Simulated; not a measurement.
**Se_N (0) in a 54-atom cell of GaN (F-43m)**

Wanted: the geometry of Se_N at charge 0 in GaN (F-43m), and the states that it brings. We take a cell of 54 host atoms with 1 N taken out and 1 Se put in.

Calculated with an electronic-structure code; plane-wave PAW DFT, r2SCAN; relaxation and single points of a defect supercell.

## 1. The structure

The cell holds 54 atoms: 27 Ga, 26 N and 1 Se. Its edges and angles: a = 9.542 Å, b = 9.542 Å, c = 9.542 Å, α = 60.0°, β = 60.0°, γ = 60.0°. It derives from GaN (space group F-43m). Nearest the centre at fractional (0.417, 0.417, 0.417): Se28 at 0.00 Å, Ga45 at 1.95 Å, Ga33 at 1.95 Å, Ga29 at 1.95 Å, Ga27 at 1.95 Å, N46 at 3.18 Å, N34 at 3.18 Å, N44 at 3.18 Å.

Coordinates:

```xyz
54
Lattice="0.0000 6.7473 6.7473 6.7473 0.0000 6.7473 6.7473 6.7473 0.0000" Properties=species:S:1:pos:R:3 pbc="T T T"
Ga    0.0000    0.0000    0.0000
N     1.1245    1.1245    1.1245
Ga    2.2491    2.2491    0.0000
N     3.3736    3.3736    1.1245
Ga    4.4982    4.4982    0.0000
N     5.6227    5.6227    1.1245
Ga    2.2491    0.0000    2.2491
N     3.3736    1.1245    3.3736
Ga    4.4982    2.2491    2.2491
N     5.6227    3.3736    3.3736
Ga    6.7473    4.4982    2.2491
N     7.8718    5.6227    3.3736
Ga    4.4982    0.0000    4.4982
N     5.6227    1.1245    5.6227
Ga    6.7473    2.2491    4.4982
N     7.8718    3.3736    5.6227
Ga    8.9964    4.4982    4.4982
N    10.1209    5.6227    5.6227
Ga    0.0000    2.2491    2.2491
N     1.1245    3.3736    3.3736
Ga    2.2491    4.4982    2.2491
N     3.3736    5.6227    3.3736
Ga    4.4982    6.7473    2.2491
N     5.6227    7.8718    3.3736
Ga    2.2491    2.2491    4.4982
N     3.3736    3.3736    5.6227
Ga    4.4982    4.4982    4.4982
Se    5.6227    5.6227    5.6227
Ga    6.7473    6.7473    4.4982
N     7.8718    7.8718    5.6227
Ga    4.4982    2.2491    6.7473
N     5.6227    3.3736    7.8718
Ga    6.7473    4.4982    6.7473
N     7.8718    5.6227    7.8718
Ga    8.9964    6.7473    6.7473
N    10.1209    7.8718    7.8718
Ga    0.0000    4.4982    4.4982
N     1.1245    5.6227    5.6227
Ga    2.2491    6.7473    4.4982
N     3.3736    7.8718    5.6227
Ga    4.4982    8.9964    4.4982
N     5.6227   10.1209    5.6227
Ga    2.2491    4.4982    6.7473
N     3.3736    5.6227    7.8718
Ga    4.4982    6.7473    6.7473
N     5.6227    7.8718    7.8718
Ga    6.7473    8.9964    6.7473
N     7.8718   10.1209    7.8718
Ga    4.4982    4.4982    8.9964
N     5.6227    5.6227   10.1209
Ga    6.7473    6.7473    8.9964
N     7.8718    7.8718   10.1209
Ga    8.9964    8.9964    8.9964
N    10.1209   10.1209   10.1209
```

Known beforehand: the electronic dielectric constant, 6.00, and the static one, 10.56, computed on the host (DFPT, PBEsol, on the r2SCAN cell), and a cell off the functional's own equilibrium shifts the ionic part.

The cell's shortest repeat is 9.5 Å.

Spin is on, and the cell's moment is fixed at 1 μB.

## 2. Relaxing the atoms, r2SCAN

Random displacements of about 0.05 Å break the site symmetry at the start, so that the relaxation can reach a distorted minimum if there is one. Forces are taken on a 2×2×2 shifted mesh. The electron count is odd, so at least one spin is unpaired; this run locks the moment at 1 μB.

q0_M1.relax/input.yaml reads:

```yaml
crystal:
  lattice:
    - [0.0, 2.24909694, 2.24909694]
    - [2.24909694, 0.0, 2.24909694]
    - [2.24909694, 2.24909694, 0.0]
  atoms:
    - { symbol: Ga, position: [0.0, 0.0, 0.0] }
    - { symbol: "N", position: [0.25, 0.25, 0.25] }
  supercell: [3, 3, 3]
  defects: [{ substitution: { at: 27, symbol: Se } }]
basis:
  ecutwfc: 500
  xc_grid: 2
hamiltonian:
  xc: r2scan
  pseudopotentials: { kind: paw, paw: { folder: soft_1 } }
kpoints:
  mp_grid: { grid: [2, 2, 2], shift: [0.5, 0.5, 0.5] }
magnetization:
  spin_polarized: true
  initial_magnetization: 1
  spin_locking: { lock_magnetization: hard }
scf:
  occupations: { method: fixed }
  max_iter: 60
output:
  forces: true
  charged_corrections: { epsilon: 6.0, static_epsilon: 10.56 }
relax:
  f_tol: 0.02
  max_steps: 80
  random_displacement: { amplitude: 0.05, seed: 2469 }
checkpoint:
  write: "../q0_M1.relax.run"
  compress: false
  write_wavefunctions: true
  write_every: 100000
```

Command:

```console
dft run input.yaml --threads 8 --pin off --max-ram 15073MiB --backend cpu --events-out ev --progress --plain --runs-dir out
```

Numbers of over 12 decimals in the logs are rounded to 6 here.

What it wrote:

```text
[... repeated set-up lines and file paths are left out, and long positions are rounded to six places ...]
Warning: This run holds its total moment fixed (magnetization.spin_locking.lock_magnetization: hard) and mixes its density by anderson or broyden (scf.mixing.algorithm, typed or taken by auto). [...]
Engine: dft, x86_64-unknown-linux-gnu
Pseudopotentials: kind: paw
Pseudopotential: Ga, paw, valence charge 13, recommended cutoff 500 eV (meta_gga), soft_1/Ga.paw
Pseudopotential: N, paw, valence charge 5, recommended cutoff 500 eV (meta_gga), soft_1/N.paw
Pseudopotential: Se, paw, valence charge 16, recommended cutoff 500 eV (meta_gga), soft_1/Se.paw
Functional definition: r2SCAN
  parameter k0 = 0.174
  parameter k1 = 0.065
  parameter a1 = 4.9479
  exchange = r2scan_x(k0 = k0, k1 = k1, a1 = a1)
  correlation = r2scan_c
Crystal: 54 atoms, lattice volume = 614.353 Å³
Basis set: ecut = 500 eV, 15593 PW (Γ), exchange–correlation on 144×144×144 points (8 copies of the dense FFT grid, shifted against one another)
Bands: 303, of which v1, the nominal top of the filled ones, is band 249 counted from 1 (248 counted from 0)
Symmetry: 1 space group operations
k-points: 4 of 8 (time reversal used)
Non-local potential: Ga, projectors of the file, l = 0: 2, l = 1: 2, l = 2: 3, l = 3: 1
Non-local potential: N, projectors of the file, l = 0: 2, l = 1: 2, l = 2: 1
Non-local potential: Se, projectors of the file, l = 0: 2, l = 1: 2, l = 2: 3, l = 3: 1
PAW form: soft (Blöchl's): semilocal exchange-correlation on the pseudo side does not see the compensation charge
PAW frozen core: Ga, regenerated for the run's functional (the file was generated under x = pbe(κ = 0.804, μ = 0.219515), c = pbe(β = 0.066725))
PAW frozen core: N, regenerated for the run's functional (the file was generated under x = pbe(κ = 0.804, μ = 0.219515), c = pbe(β = 0.066725))
PAW frozen core: Se, regenerated for the run's functional (the file was generated under x = pbe(κ = 0.804, μ = 0.219515), c = pbe(β = 0.066725))
PAW one-centre angular grid: Ga, 590 points (default); XC on 160 Gauss nodes
PAW one-centre angular grid: N, 302 points (default); XC on 160 Gauss nodes
PAW one-centre angular grid: Se, 590 points (default); XC on 160 Gauss nodes
Initial density: superposition of atomic densities (chi_scale 0.1, normalization cell, long waves kept (reshape's long-wave potential 0.14 eV rms))
Starting moments: Σ|m| = 1 μB on 54 of 54 sites
Initial wavefunctions: pseudopotential atomic-orbital guess
Functional: x = r2scan, c = r2scan; τ floored in thin density (d = 2e-4 eV/Å³)
SCF iter   1: F=—  HF=-117854.859160 eV  |F-HF|=—  |Δ(HF+E_count)|=         —  Δρ=5.82e-2 (↑5.61e-2 ↓5.82e-2)  dr2=6.65e1  dr2_τ=1.91e0  dr2_m=2.64e-2  M=1.000 μB ∫|m|=1.037 μB  β_m=1.20  ethr=3.10e-3  ⟨swp⟩=4.0  Hψ=6470  notcnv=0  defer=408
preconditioner: auto → Resta (q_TF=auto, 2.634 Å⁻¹)  ε∞=4.4  [insulator: Δε(μ)=0.432 eV  Ē_g=17.901 eV  n_scr=168 (ndim 8)  ℏωp=33.1 eV  f_vac=0.000  ε∞_Penn≈4.4]
spin=Collinear: Resta preconditioning applied to the charge; magnetization (m = ρ↑ − ρ↓) channel mixes plain (no charge-response kernel on spin).
SCF iter   2: F=—  HF=-117844.024409 eV  |F-HF|=—  |Δ(HF+E_count)|=    1.08e1  Δρ=3.65e-2 (↑3.65e-2 ↓3.60e-2)  dr2=2.33e1  dr2_τ=9.95e-2  dr2_m=1.06e-3  M=1.000 μB ∫|m|=1.069 μB  β_m=1.20  ethr=3.10e-3  ⟨swp⟩=2.0  Hψ=3937  notcnv=0  defer=402  κ⁻¹=1.0e0(r=1)
SCF iter   3: F=—  HF=-117842.326384 eV  |F-HF|=—  |Δ(HF+E_count)|=    1.70e0  Δρ=1.72e-2 (↑1.72e-2 ↓1.71e-2)  dr2=3.79e0  dr2_τ=2.30e-2  dr2_m=4.01e-3  M=1.000 μB ∫|m|=1.031 μB  β_m=1.20  ethr=3.10e-3  ⟨swp⟩=2.0  Hψ=3652  notcnv=0  defer=416  κ⁻¹=7.4e-2(r=2)
SCF iter   4: F=—  HF=-117842.321303 eV  |F-HF|=—  |Δ(HF+E_count)|=   5.08e-3  Δρ=9.82e-3 (↑9.82e-3 ↓9.80e-3)  dr2=1.32e0  dr2_τ=1.13e-2  dr2_m=5.60e-4  M=1.000 μB ∫|m|=1.025 μB  β_m=1.20  ethr=7.63e-4  ⟨swp⟩=2.0  Hψ=2681  notcnv=0  defer=415  κ⁻¹=1.2e-2(r=3)
SCF iter   5: F=—  HF=-117842.234892 eV  |F-HF|=—  |Δ(HF+E_count)|=   8.64e-2  Δρ=2.31e-3 (↑2.31e-3 ↓2.28e-3)  dr2=5.85e-2  dr2_τ=5.50e-4  dr2_m=1.11e-3  M=1.000 μB ∫|m|=1.029 μB  β_m=1.20  ethr=2.66e-4  ⟨swp⟩=3.2  Hψ=3621  notcnv=0  defer=419  κ⁻¹=4.0e-4(r=4)
SCF iter   6: F=—  HF=-117842.268654 eV  |F-HF|=—  |Δ(HF+E_count)|=   3.38e-2  Δρ=1.69e-3 (↑1.59e-3 ↓1.69e-3)  dr2=2.88e-2  dr2_τ=1.65e-4  dr2_m=3.16e-4  M=1.000 μB ∫|m|=1.023 μB  β_m=1.20  ethr=1.18e-5  ⟨swp⟩=2.0  Hψ=4026  notcnv=0  defer=420  κ⁻¹=2.7e-4(r=5)
SCF iter   7: F=—  HF=-117842.292218 eV  |F-HF|=—  |Δ(HF+E_count)|=   2.36e-2  Δρ=6.01e-4 (↑6.01e-4 ↓5.31e-4)  dr2=3.62e-3  dr2_τ=2.96e-5  dr2_m=1.25e-4  M=1.000 μB ∫|m|=1.024 μB  β_m=1.20  ethr=5.79e-6  ⟨swp⟩=2.0  Hψ=4026  notcnv=0  defer=420  κ⁻¹=8.4e-5(r=6)
SCF iter   8: F=—  HF=-117842.292826 eV  |F-HF|=—  |Δ(HF+E_count)|=   6.08e-4  Δρ=1.99e-4 (↑1.99e-4 ↓1.81e-4)  dr2=4.82e-4  dr2_τ=3.73e-6  dr2_m=7.32e-6  M=1.000 μB ∫|m|=1.023 μB  β_m=1.20  ethr=7.28e-7  ⟨swp⟩=2.0  Hψ=4417  notcnv=0  defer=420  κ⁻¹=1.5e-5(r=7)
SCF iter   9: F=—  HF=-117842.293085 eV  |F-HF|=—  |Δ(HF+E_count)|=   2.58e-4  Δρ=1.13e-4 (↑1.05e-4 ↓1.13e-4)  dr2=1.12e-4  dr2_τ=1.25e-6  dr2_m=1.72e-6  M=1.000 μB ∫|m|=1.023 μB  β_m=1.20  ethr=9.70e-8  ⟨swp⟩=2.0  Hψ=4004  notcnv=0  defer=420  κ⁻¹=2.8e-6(r=8)
SCF iter  10: F=—  HF=-117842.293399 eV  |F-HF|=—  |Δ(HF+E_count)|=   3.14e-4  Δρ=4.73e-5 (↑4.73e-5 ↓4.56e-5)  dr2=1.64e-5  dr2_τ=2.21e-7  dr2_m=2.23e-7  M=1.000 μB ∫|m|=1.023 μB  β_m=1.20  ethr=2.25e-8  ⟨swp⟩=2.0  Hψ=4090  notcnv=0  defer=420  κ⁻¹=1.0e-6(r=8)
SCF iter  11: F=—  HF=-117842.293464 eV  |F-HF|=—  |Δ(HF+E_count)|=   6.55e-5  Δρ=2.81e-5 (↑2.78e-5 ↓2.81e-5)  dr2=6.36e-6  dr2_τ=6.59e-8  dr2_m=3.48e-8  M=1.000 μB ∫|m|=1.023 μB  β_m=1.20  ethr=2.01e-9  ⟨swp⟩=4.0  Hψ=7119  notcnv=0  κ⁻¹=9.0e-7(r=8)
SCF iter  12: F=-117842.293490 eV  HF=-117842.293487 eV  |F-HF|=3.07e-6  |Δ(HF+E_count)|=   2.26e-5  Δρ=1.40e-5 (↑1.37e-5 ↓1.40e-5)  dr2=1.89e-6  dr2_τ=1.84e-8  dr2_m=7.81e-9  M=1.000 μB ∫|m|=1.023 μB  ethr=1.28e-9  ⟨swp⟩=3.0  Hψ=6426  notcnv=0
SCF 1 converged in 12 iterations: F = -117842.293490 eV  dr2 = 1.89e-6
  greatest PAW one-centre occupation: 1.000 electrons in one spin orbital (limit 2), on the Se atom at site 27 (counted from 0), in its partial waves of l = 2
relax step   1: F+E_penalty+E_count = -117842.29348998 eV  Δ(F+E_penalty+E_count) = +0.000e0 eV  max|allowed force component| = 8.945e0 eV/Å  Δτ_max = 0.0000 Å  (12 SCF iters, dr2 threshold 1.00e-5 eV, accepted)
[... the SCF cycles and remarks between the steps are left out from here to the last step ...]
relax step   2: F+E_penalty+E_count = -117848.82077792 eV  Δ(F+E_penalty+E_count) = -6.527e0 eV  max|allowed force component| = 3.338e0 eV/Å  Δτ_max = 0.1949 Å  (8 SCF iters, dr2 threshold 1.00e-4 eV, accepted)
relax step   3: F+E_penalty+E_count = -117850.54869509 eV  Δ(F+E_penalty+E_count) = -1.728e0 eV  max|allowed force component| = 1.040e0 eV/Å  Δτ_max = 0.2000 Å  (8 SCF iters, dr2 threshold 1.00e-4 eV, accepted)
relax step   4: F+E_penalty+E_count = -117851.06060583 eV  Δ(F+E_penalty+E_count) = -5.119e-1 eV  max|allowed force component| = 2.045e-1 eV/Å  Δτ_max = 0.1268 Å  (8 SCF iters, dr2 threshold 1.00e-4 eV, accepted)
relax step   5: F+E_penalty+E_count = -117851.08251205 eV  Δ(F+E_penalty+E_count) = -2.191e-2 eV  max|allowed force component| = 3.309e-2 eV/Å  Δτ_max = 0.0166 Å  (8 SCF iters, dr2 threshold 2.61e-6 eV, accepted)
SCF iter   1: F=—  HF=-117851.082798 eV  |F-HF|=—  |Δ(HF+E_count)|=         —  Δρ=2.05e-4 (↑1.91e-4 ↓2.05e-4)  dr2=3.59e-4  dr2_τ=7.07e-5  dr2_m=1.29e-6  M=1.000 μB ∫|m|=1.057 μB  β_m=1.20  ethr=5.89e-7  ⟨swp⟩=4.0  Hψ=5485  notcnv=0  defer=419
SCF iter   2: F=—  HF=-117851.083156 eV  |F-HF|=—  |Δ(HF+E_count)|=   3.58e-4  Δρ=1.43e-4 (↑1.43e-4 ↓1.40e-4)  dr2=1.69e-4  dr2_τ=4.71e-7  dr2_m=4.53e-8  M=1.000 μB ∫|m|=1.057 μB  β_m=1.20  ethr=7.22e-8  ⟨swp⟩=2.0  Hψ=4063  notcnv=0  defer=394  κ⁻¹=1.0e0(r=1)
SCF iter   3: F=—  HF=-117851.083135 eV  |F-HF|=—  |Δ(HF+E_count)|=   2.15e-5  Δρ=7.54e-5 (↑7.29e-5 ↓7.54e-5)  dr2=4.95e-5  dr2_τ=2.54e-7  dr2_m=2.25e-8  M=1.000 μB ∫|m|=1.057 μB  β_m=1.20  ethr=3.40e-8  ⟨swp⟩=2.5  Hψ=3711  notcnv=0  defer=394  κ⁻¹=2.4e-1(r=2)
SCF iter   4: F=—  HF=-117851.083109 eV  |F-HF|=—  |Δ(HF+E_count)|=   2.55e-5  Δρ=1.73e-5 (↑1.73e-5 ↓1.67e-5)  dr2=8.18e-6  dr2_τ=2.81e-8  dr2_m=6.07e-9  M=1.000 μB ∫|m|=1.057 μB  β_m=1.20  ethr=9.96e-9  ⟨swp⟩=2.0  Hψ=3753  notcnv=0  defer=394  κ⁻¹=1.5e-2(r=3)
SCF iter   5: F=—  HF=-117851.083112 eV  |F-HF|=—  |Δ(HF+E_count)|=   2.20e-6  Δρ=8.03e-6 (↑8.03e-6 ↓7.66e-6)  dr2=2.35e-6  dr2_τ=5.88e-9  dr2_m=5.29e-9  M=1.000 μB ∫|m|=1.057 μB  β_m=1.20  ethr=1.65e-9  ⟨swp⟩=2.4  Hψ=3837  notcnv=0  defer=394  κ⁻¹=3.8e-3(r=4)
SCF iter   6: F=—  HF=-117851.083112 eV  |F-HF|=—  |Δ(HF+E_count)|=   4.46e-7  Δρ=6.17e-6 (↑5.55e-6 ↓6.17e-6)  dr2=8.85e-7  dr2_τ=2.19e-9  dr2_m=3.40e-9  M=1.000 μB ∫|m|=1.057 μB  β_m=1.20  ethr=4.72e-10  ⟨swp⟩=2.0  Hψ=2506  notcnv=0  defer=394  κ⁻¹=1.1e-3(r=5)
SCF iter   7: F=—  HF=-117851.083112 eV  |F-HF|=—  |Δ(HF+E_count)|=   1.27e-7  Δρ=1.58e-6 (↑1.58e-6 ↓1.37e-6)  dr2=4.40e-8  dr2_τ=2.01e-10  dr2_m=2.70e-9  M=1.000 μB ∫|m|=1.057 μB  β_m=1.20  ethr=2.01e-11  ⟨swp⟩=2.0  Hψ=8119  notcnv=0  κ⁻¹=2.1e-4(r=6)
SCF iter   8: F=-117851.083112 eV  HF=-117851.083112 eV  |F-HF|=3.95e-8  |Δ(HF+E_count)|=   2.36e-8  Δρ=8.44e-7 (↑8.44e-7 ↓8.44e-7)  dr2=1.69e-8  dr2_τ=6.72e-11  dr2_m=9.82e-11  M=1.000 μB ∫|m|=1.057 μB  ethr=8.84e-12  ⟨swp⟩=3.0  Hψ=4640  notcnv=0
SCF 6 converged in 8 iterations: F = -117851.083112 eV  dr2 = 1.69e-8
relax step   6: F+E_penalty+E_count = -117851.08311208 eV  Δ(F+E_penalty+E_count) = -6.000e-4 eV  max|allowed force component| = 7.397e-3 eV/Å  Δτ_max = 0.0020 Å  (8 SCF iters, accepted)
NSCF: frozen V_eff on 4 k-points
the band table was solved once a step of the walk had ended and its energy, with any forces and stress, was formed, with the checks that follow a solve (9261 applications of the Hamiltonian). They found nothing against the state; [...]
iter 1 solved again at ethr=3.39e-12 eV; its pass at ethr=3.10e-3 eV (dr2=1.68e-8 eV) is discarded
SCF iter   1: F=—  HF=-117851.083112 eV  |F-HF|=—  |Δ(HF+E_count)|=         —  Δρ=8.46e-7 (↑8.46e-7 ↓8.45e-7)  dr2=1.68e-8  dr2_τ=6.73e-11  dr2_m=9.83e-11  M=1.000 μB ∫|m|=1.057 μB  β_m=1.20  ethr=3.39e-12  ⟨swp⟩=2.2  Hψ=8693  notcnv=0
SCF iter   2: F=-117851.083112 eV  HF=-117851.083112 eV  |F-HF|=2.16e-8  |Δ(HF+E_count)|=   2.28e-8  Δρ=6.57e-7 (↑6.37e-7 ↓6.57e-7)  dr2=9.97e-9  dr2_τ=3.69e-11  dr2_m=9.15e-12  M=1.000 μB ∫|m|=1.057 μB  ethr=3.39e-12  ⟨swp⟩=2.0  Hψ=4444  notcnv=0
SCF 7 converged in 2 iterations: F = -117851.083112 eV  dr2 = 9.97e-9
NSCF: frozen V_eff on 4 k-points
the band table was solved once a step of the walk had ended and its energy, with any forces and stress, was formed, with the checks that follow a solve (7171 applications of the Hamiltonian). They found nothing against the state; [...]
SCF converged after 2 iterations
Stability not checked: this state was not tested for a lower state beside it, because the mixer in use, unlike msr1, does not test its closes by its own steps (another_mixer; see scf.mixing.algorithm and scf.lower_state_search)
Magnetization: 1.0000 μB (249.0000 up, 248.0000 down)
Absolute magnetization: 1.0414 μB (∫|ρ↑−ρ↓|, with the PAW one-centre terms)
Spin contamination: 0.0009 ħ² per cell (⟨S²⟩ above its minimum at these occupations)
Per-site moments (μB) at R_I (Å): [(0.0020397, 0.802112), (0.021917, 0.802112), (0.00288614, 0.793125), [... 51 left out ...]
Free energy (F): -117851.083112 eV
Harris-Foulkes:  -117851.083112 eV  (|F-HF|=2.16e-8)
Internal energy: -117851.083112 eV  (E = F + TS)
E sigma→0 (E₀):  -117851.083112 eV
Fermi energy:    12.999725 (↑ 13.386298, ↓ 9.755230) eV
--- Per-component energies (eV) ---
  E_band       = -632.432799
  E_kinetic    = 6505.125194
  E_local      = -40052.150762  (includes V_loc(G=0)·N_el)
  E_nonlocal   = -1823.060932
  E_hartree    = 25357.814437
  E_xc         = -3162.980902
  E_vxc        = -3812.962004  (∫ρ·V_xc dr)
  E_paw        = -59823.153908  (= ΣΔE_a)
  E_vpaw       = -12372.077617  (= ΣTr[D̂ρ^β])
  E_aug_tail   = 0.000550  (compensation charges beyond the density's cutoff)
  E_vtau       = 207.063790  (kinetic-family band-sum trace: ∫τ·v_τ [+ j·A + Jᵃ·Aᵃ] dr)
  E_ewald      = -44832.510580
  E_core_change = -20.166209  (= ΣΔE_core)
  E_smearing   = -0.000000  (= −TS)
  E_closure    = -0.000000  (closes the sum)
  Σ components = -117851.083112   (vs F -117851.083112, Δ=0.00e0)
--- Forces (eV/Å), atoms counted from 1 ---
  atom   1  Ga    -0.00096672    -0.00093080     0.00022416
  atom   2  N     -0.00284339    -0.00103927    -0.00028769
  [... 24 atoms left out ...]
  atom  27  Ga    -0.00596662    -0.00732038    -0.00675063
  atom  28  Se     0.00488319     0.00280952     0.00351998
  atom  29  Ga    -0.00009069    -0.00248166     0.00271070
  atom  30  N     -0.00242968    -0.00159002    -0.00240330
  [... 2 atoms left out ...]
  atom  33  Ga    -0.00235159     0.00206103    -0.00286348
  atom  34  N     -0.00168041    -0.00257728    -0.00099945
  [... 5 atoms left out ...]
  atom  40  N     -0.00031452     0.00027884     0.00044276
  [... 3 atoms left out ...]
  atom  44  N      0.00074645     0.00077535    -0.00112657
  atom  45  Ga     0.00119244     0.00018950     0.00223995
  atom  46  N     -0.00020195    -0.00116690    -0.00213371
  [... 8 atoms left out ...]
  max |Σ_I F_I| component: 2.99e-3 eV/Å
--- Band table (eV; the first three rows and the last of 8) ---
  k-point 0 ↑: bands = ["-37.8113", "-37.8108", "-37.8108", "-37.7993", [... 295 left out ...] "19.2370", "19.4745", "20.2180", "20.3182"]
  k-point 1 ↑: bands = ["-37.8113", "-37.8108", "-37.8108", "-37.7993", [... 295 left out ...] "18.9362", "19.2622", "19.6006", "19.8785"]
  [... further k-points left out ...]
--- Relaxed structure (6 steps of the walk, 6 accepted, 0 SCFs on fresh bases) ---
  F+E_penalty+E_count = -117851.08311208 eV   max|allowed force component| = 7.397e-3 eV/Å
  atoms:
    - { symbol: Ga, position: [-0.000177, 2.5011338563445476e-5, -0.000808] }
    - { symbol: N, position: [0.083004, 0.083231, 0.082386] }
    [... 24 atoms left out ...]
    - { symbol: Ga, position: [0.318378, 0.318575, 0.317721] }
    - { symbol: Se, position: [0.416601, 0.416890, 0.416016] }
    - { symbol: Ga, position: [0.318361, 0.318524, 0.710866] }
    - { symbol: N, position: [0.417673, 0.417864, 0.753252] }
    [... 2 atoms left out ...]
    - { symbol: Ga, position: [0.318341, 0.711753, 0.317686] }
    - { symbol: N, position: [0.417668, 0.754099, 0.417036] }
    [... 5 atoms left out ...]
    - { symbol: N, position: [0.753825, 0.077595, 0.417105] }
    [... 3 atoms left out ...]
    - { symbol: N, position: [0.753832, 0.417950, 0.076743] }
    - { symbol: Ga, position: [0.711410, 0.318566, 0.317732] }
    - { symbol: N, position: [0.753911, 0.417844, 0.417001] }
    [... 8 atoms left out ...]
```

Elapsed: 8.1 min, on 8 threads of Intel Xeon Platinum 8259CL at 2.50GHz (Skylake/Cascade Lake), shared host; peak memory 10 GiB.

The steps of the relaxation:

| step | energy less that of the first step (eV) | largest force component (eV/Å) |
| --- | --- | --- |
| 1 | 0.0000 | 8.9452 |
| 2 | -6.5273 | 3.3382 |
| 3 | -8.2552 | 1.0397 |
| 4 | -8.7671 | 0.2045 |
| 5 | -8.7890 | 0.0331 |
| 6 | -8.7896 | 0.0074 |

The atoms that moved most (Å, from the sites as typed, ahead of the random displacement, the mean shift of all atoms taken out):

| atom | dx | dy | dz | length |
| --- | --- | --- | --- | --- |
| Ga27 | -0.202 | -0.202 | -0.202 | 0.350 |
| Ga33 | 0.201 | -0.203 | 0.201 | 0.350 |
| Ga29 | 0.201 | 0.201 | -0.203 | 0.349 |
| Ga45 | -0.202 | 0.201 | 0.201 | 0.348 |
| N32 | -0.015 | -0.033 | 0.033 | 0.049 |
| N24 | -0.015 | 0.033 | -0.033 | 0.049 |
| N16 | 0.033 | -0.033 | -0.015 | 0.049 |
| N44 | -0.033 | -0.014 | 0.033 | 0.049 |

The largest force component ends at 0.0074 eV/Å, within the tolerance of 0.02 eV/Å. The energy fell by 8.79 eV, counted from the randomly displaced start.

Neighbours of Se28 at the end:

| atom | distance (Å) |
| --- | --- |
| Ga45 | 2.297 |
| Ga27 | 2.297 |
| Ga29 | 2.297 |
| Ga33 | 2.297 |
| N10 | 3.225 |
| N22 | 3.225 |
| N26 | 3.225 |
| N16 | 3.227 |
| N12 | 3.227 |
| N32 | 3.227 |
| N24 | 3.228 |
| N44 | 3.228 |
| N34 | 3.228 |
| N40 | 3.228 |
| N30 | 3.228 |
| N46 | 3.228 |

(Continued in part 2 of 2.)

[Logs are printed without paths, hosts, clocks, repeated set-up lines and the standing remarks that a program may print on its own settings, such as how far it seeks lower states.]

[Hosts, paths, dates, database ids (printed as entryN), source tags and the programs' standing remarks are cut or masked in the printed files.]

[A defect's name tells the site on which it was built; relaxed atoms can leave that site.]

[For some hosts the program warned that the k-mesh of the response run may be too coarse for force constants and the static dielectric constant; such warnings are not shown here.]
